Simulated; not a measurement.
# A low-energy model for CsCrCl3 (cubic perovskite) (Pm-3m): bands, U and J, part 2 of 3

How strongly is the local Coulomb interaction screened in CsCrCl3 (cubic perovskite) (Pm-3m)?

Non-magnetic LDA, then constrained RPA, plane waves, PAW.

So far: Starting point; LDA bands and orbital weights.

The structure was built from a prototype and need not be the compound's stable phase.

## Step 3: Constrained RPA: Cr d, bands v2 to c3, 4×4×4 mesh, medium accuracy

Constrained RPA screens the interaction with every transition except those inside the target bands, which a later many-body model would treat itself.

This step: constrained RPA on LDA, plane waves, PAW.

Contents of input.yaml:

```yaml
crystal:
  lattice:
    - [0.0, -4.7167821, 0.0]
    - [0.0, 0.0, 4.7167821]
    - [-4.7167821, 0.0, 0.0]
  atoms:
    - { symbol: Cs, position: [0.0, 0.0, 0.0] }
    - { symbol: Cr, position: [0.5, 0.5, 0.5] }
    - { symbol: Cl, position: [0.5, 0.5, 0.0] }
    - { symbol: Cl, position: [0.5, 0.0, 0.5] }
    - { symbol: Cl, position: [0.0, 0.5, 0.5] }
kpoints:
  mp_grid: { grid: [6, 6, 6] }
hamiltonian:
  xc: lda
scf:
  occupations: { method: gaussian, width: 0.08 }
  n_extra_bands: 19
  max_iter: 150
  lower_state_search: "off"
output:
  crpa:
    kmesh: [4, 4, 4]
    target_bands: [v2, c3]
    projections: [{ species: Cr, l: d, shell: 3 }]
  local_orbitals:
    kmesh: [8, 8, 8]
    orbitals: [{ species: Cr, l: d, shell: 3 }]
    window: { bands: [v2, c3] }
    seedname: lo
```

Command:

```console
$ dft run input.yaml --threads 4 --pin off --max-ram 9216MiB --backend cpu --events-out ev --progress --plain --runs-dir out
```

Numbers of over 12 decimals in the logs are rounded to 6 here.

The log of the run:

```text
[...]
Crystal: 5 atoms, lattice volume = 104.939 Å³
Basis set: ecut = 420 eV, 2103 PW (Γ)
Bands: 41, of which v1, the nominal top of the filled ones, is band 22 counted from 1 (21 counted from 0)
Symmetry: 48 space group operations
[...]
k-points: 20 of 216
[...]
SCF iter   1: F=—  HF=-11965.349781 eV  |F-HF|=—  |Δ(HF+E_count)|=         —  Δρ=1.05e-2  dr2=6.17e-2  ethr=1.77e-3  ⟨swp⟩=6.0  Hψ=3818  notcnv=0  defer=114
[...]
SCF iter   8: F=-11965.332477 eV  HF=-11965.332477 eV  |F-HF|=2.90e-9  |Δ(HF+E_count)|=   6.65e-8  Δρ=2.11e-6  dr2=5.72e-9  ethr=2.27e-10  ⟨swp⟩=9.4  Hψ=3348  notcnv=0
SCF 1 converged in 8 iterations: F = -11965.332477 eV  dr2 = 5.72e-9
[...]
NSCF: frozen V_eff on 38 k-points
[...]
cRPA screening: q 1/64
cRPA screening: q 2/64
cRPA screening: q 8/64 (q-point 3)
cRPA screening: q 11/64 (q-point 6)
cRPA screening: q 23/64 (q-point 7)
cRPA screening: q 35/64 (q-point 11)
cRPA screening: q 38/64 (q-point 22)
cRPA screening: q 46/64 (q-point 23)
cRPA screening: q 58/64 (q-point 27)
cRPA screening: q 64/64 (q-point 43)
SCF converged after 8 iterations
Free energy (F): -11965.332477 eV
[...]
Internal energy: -11965.307897 eV  (E = F + TS)
E sigma→0 (E₀):  -11965.320187 eV
Entropy (-TS):   -0.024580 eV (-4.916 meV/atom)
Fermi energy:    8.869691 eV
[...]
--- Band table (eV; the first three rows and the last of 20) ---
  k-point 0: bands = [... 18 lower, 5.7541, 5.7541, 7.8123, 7.8123, 7.8123, 8.6312, 8.6312, 11.7784, ... 15 higher]
  k-point 1: bands = [... 18 lower, 5.5875, 5.5875, 7.8270, 8.1340, 8.1340, 8.6356, 9.0139, 12.1419, ... 15 higher]
  k-point 2: bands = [... 18 lower, 5.2869, 5.2869, 7.8567, 8.6426, 8.6813, 8.6813, 9.4745, 13.0718, ... 15 higher]
  k-point 19: bands = [... 18 lower, 5.8819, 5.8819, 9.3322, 9.3322, 9.3322, 11.6103, 11.6103, 12.8430, ... 15 higher]
--- cRPA (band scheme, projected local orbitals): target bands 21..25 (1-based), 5 Wannier function(s), 4×4×4 mesh, 50 bands' worth read of 55 solved, ecut_chi 136.0 eV, v(q+G=0) probe_charge, pair densities all_electron ---
  bands read: the sum over 50 bands ends inside a degenerate multiplet in 11 slots, whose members it reads at an even weight; the widest, k=0: bands 49 to 51 (counted from 1) at 2/3 each
  χ-basis size per q: N_G = 360..389
  window electrons = 4.0000, filled by tetrahedron_uncorrected; constrained ε̄⁻¹(q = 0, 0) head = 0.249825; min gauge Gram eig = 0.6450
  Kanamori averages over each shell's own Wannier functions (sites counted from 0, functions from 1):
    Site 1, 3D, 5 of 5 d orbitals (Wannier functions 1, 2, 3, 4, 5; wannier90's mr 1, 2, 3, 4, 5):
      screened: U = 3.9557 eV, U' = 3.1034 eV, J = 0.4189 eV
      screened d-shell averages: U_bar = F0 = 3.2739 eV, J_bar = 0.5893 eV
      screened, to within: U = 1.5e-2 eV, U' = 1.5e-2 eV, J = 6.2e-4 eV
      screened d-shell averages, to within: U_bar = 1.4e-2 eV, J_bar = 8.7e-4 eV
      bare: V = 16.4835 eV, V' = 15.3689 eV, J = 0.5354 eV
      bare d-shell averages: V_bar = F0 = 15.5919 eV, J_bar = 0.7583 eV
  Hermiticity witness max|P − P†| over intra, direct and exchange elements: 1.07e-14 eV (screened), 3.55e-15 eV (bare)
  Reality witness max|Im| over intra, direct and exchange elements: 1.17e-18 eV (screened), 8.24e-18 eV (bare)
```

It took 82 s on 4 threads of Arm Neoverse V2, shared host; peak memory 0.76 GiB.

Numbers from this step:

```
U                                                 : 3.956 eV
U prime (inter-orbital)                           : 3.103 eV
J                                                 : 0.4189 eV
bare V                                            : 16.48 eV
bare J                                            : 0.5354 eV
stated bound on U                                 : 0.01422 eV
U over bare V                                     : 0.2400
electrons in the window                           : 4.000
head of the constrained inverse dielectric matrix : 0.2498
least eigenvalue of the projection's overlap      : 0.6450
target functions                                  : 5
bands in the sums                                 : 50
r.m.s. miss of the model bands                    : 7.52e-4 eV
width of the target bands                         : 3.798 eV
weight of the projected orbitals in the window    : 0.8199
```

On the Cr d shell, screening brings the on-site interaction from 16.5 eV down to U = 3.96 eV.

Kanamori averages over each shell's functions. Crpa shells, by row:

| site | element | shell | orbitals | U (eV) | U' (eV) | J (eV) | bare V (eV) | bare V' (eV) | bare J (eV) | bound on U (eV) |
| --- | --- | --- | --- | --- | --- | --- | --- | --- | --- | --- |
| 2 | Cr | 3D | 5 | 3.956 | 3.103 | 0.4189 | 16.48 | 15.37 | 0.5354 | 0.01422 |

Density-density elements U_iijj, eV. U matrix, by row:

| orbital | Cr2 dz2 | Cr2 dxz | Cr2 dyz | Cr2 dx2-y2 | Cr2 dxy |
| --- | --- | --- | --- | --- | --- |
| Cr2 dz2 | 3.834 | 3.245 | 3.245 | 2.851 | 2.921 |
| Cr2 dxz | 3.245 | 4.037 | 3.121 | 3.029 | 3.121 |
| Cr2 dyz | 3.245 | 3.121 | 4.037 | 3.029 | 3.121 |
| Cr2 dx2-y2 | 2.851 | 3.029 | 3.029 | 3.834 | 3.352 |
| Cr2 dxy | 2.921 | 3.121 | 3.121 | 3.352 | 4.037 |

Exchange elements U_ijji, eV. J matrix, by row:

| orbital | Cr2 dz2 | Cr2 dxz | Cr2 dyz | Cr2 dx2-y2 | Cr2 dxy |
| --- | --- | --- | --- | --- | --- |
| Cr2 dz2 | - | 0.336 | 0.336 | 0.492 | 0.493 |
| Cr2 dxz | 0.336 | - | 0.455 | 0.441 | 0.455 |
| Cr2 dyz | 0.336 | 0.455 | - | 0.441 | 0.455 |
| Cr2 dx2-y2 | 0.492 | 0.441 | 0.441 | - | 0.284 |
| Cr2 dxy | 0.493 | 0.455 | 0.455 | 0.284 | - |

Projected local orbitals of the target window. Electronic bands along the path, in eV, zero at the Fermi level; # counts the bands kept:

| point | #1 | #2 | #3 | #4 | #5 |
| --- | --- | --- | --- | --- | --- |
| Γ | -1.06 | -1.06 | -1.06 | -0.24 | -0.24 |
| halfway | -1.03 | -0.45 | -0.45 | -0.23 | 0.41 |
| X | -1.00 | -0.22 | 0.06 | 0.06 | 0.75 |
| halfway | -0.43 | 0.06 | 0.07 | 0.15 | 1.65 |
| M | 0.06 | 0.06 | 0.14 | 0.34 | 2.73 |
| halfway | -0.47 | -0.41 | -0.22 | 0.03 | 1.09 |
| Γ | -1.06 | -1.06 | -1.06 | -0.24 | -0.24 |
| halfway | -0.22 | -0.15 | -0.15 | 1.08 | 1.08 |
| R | 0.46 | 0.46 | 0.46 | 2.74 | 2.74 |
| halfway | -0.13 | 0.17 | 0.20 | 1.03 | 1.85 |
| X | -1.00 | -0.22 | 0.06 | 0.06 | 0.75 |
| jump to R | 0.46 | 0.46 | 0.46 | 2.74 | 2.74 |
| halfway | 0.23 | 0.23 | 0.40 | 1.31 | 2.74 |
| M | 0.06 | 0.06 | 0.14 | 0.34 | 2.73 |

The same for Kohn-Sham, solved directly:

| point | #1 | #2 | #3 | #4 | #5 |
| --- | --- | --- | --- | --- | --- |
| Γ | -1.06 | -1.06 | -1.06 | -0.24 | -0.24 |
| X | -1.00 | -0.22 | 0.06 | 0.06 | 0.75 |
| M | 0.06 | 0.06 | 0.14 | 0.34 | 2.73 |
| Γ | -1.06 | -1.06 | -1.06 | -0.24 | -0.24 |
| R | 0.46 | 0.46 | 0.46 | 2.74 | 2.74 |
| X | -1.00 | -0.22 | 0.06 | 0.06 | 0.75 |
| R | 0.46 | 0.46 | 0.46 | 2.74 | 2.74 |
| M | 0.06 | 0.06 | 0.14 | 0.34 | 2.73 |

The first set of electronic bands as a text plot (rows in eV):

```
    2.7 |              **                    ****         *******
    2.5 |             *                          *
    2.3 |            *   *                  *    **
    2.2 |                                          *
    2.0 |           *     *                                *
    1.9 |                                  *      * *
    1.7 |                                                   *
    1.6 |                  **            **          *
    1.4 |          *                               *
    1.2 |                                             *      *
    1.1 |         *          *          *           *
    0.9 |                                              *
    0.8 |      ***            *                         **
    0.6 |    **                        *             *        *
    0.4 |   *                                *****        ****
    0.3 |            *****     *     **    **    ***  *    ******
    0.1 |  *    *************              *       *******    ***
    0.0 | *    *  **  * ** ******   *    **            *
   -0.2 |*********   *    ****  ****    *           *   **
   -0.3 |    *      *      ****        *             *
   -0.5 |   *                *         *              *
   -0.7 |          *          **     **
   -0.8 |  *      *            **   *                  *
   -1.0 |*********              ****                    **
         Γ      X      M          Γ            R        X|R     M
```

Onsite levels, by row:

| orbital | level less Fermi level (eV) |
| --- | --- |
| Cr2 dz2 | 0.9859 |
| Cr2 dxz | -0.137 |
| Cr2 dyz | -0.137 |
| Cr2 dx2-y2 | 0.9859 |
| Cr2 dxy | -0.137 |

Largest distinct elements between sites. Hoppings, by row:

| from | to | cell | distance (Å) | t (eV) |
| --- | --- | --- | --- | --- |
| Cr2 dz2 | Cr2 dz2 | 0 -1 0 | 4.717 | -0.4648 |
| Cr2 dx2-y2 | Cr2 dx2-y2 | 0 0 -1 | 4.717 | -0.3513 |
| Cr2 dz2 | Cr2 dx2-y2 | 0 0 1 | 4.717 | 0.1965 |
| Cr2 dxy | Cr2 dxy | 1 0 0 | 4.717 | -0.1672 |
| Cr2 dz2 | Cr2 dz2 | -1 0 0 | 4.717 | -0.1245 |
| Cr2 dx2-y2 | Cr2 dx2-y2 | 1 0 1 | 6.671 | 0.0757 |
| Cr2 dz2 | Cr2 dz2 | -1 -1 0 | 6.671 | 0.0499 |
| Cr2 dxy | Cr2 dxy | -1 0 -1 | 6.671 | -0.0464 |
| Cr2 dx2-y2 | Cr2 dz2 | -1 -1 0 | 6.671 | 0.0447 |
| Cr2 dz2 | Cr2 dz2 | 1 0 1 | 6.671 | -0.0276 |
| Cr2 dxy | Cr2 dz2 | 1 0 1 | 6.671 | -0.0239 |
| Cr2 dx2-y2 | Cr2 dxz | 0 -1 -1 | 6.671 | -0.0207 |

(Continued in part 3 of 3.)

[Paths, hosts, dates, memory and timing lines, banners, echoed tables and standing remarks are left out of the program output.]

[Logs are printed without paths, hosts, clocks, repeated set-up lines and the standing remarks that a program may print on its own settings, such as how far it seeks lower states.]

[Runs of the session that timed out or met a known fault of the program may be left out.]

[Hosts, paths, dates, database ids (printed as entryN), source tags and the programs' standing remarks are cut or masked in the printed files.]
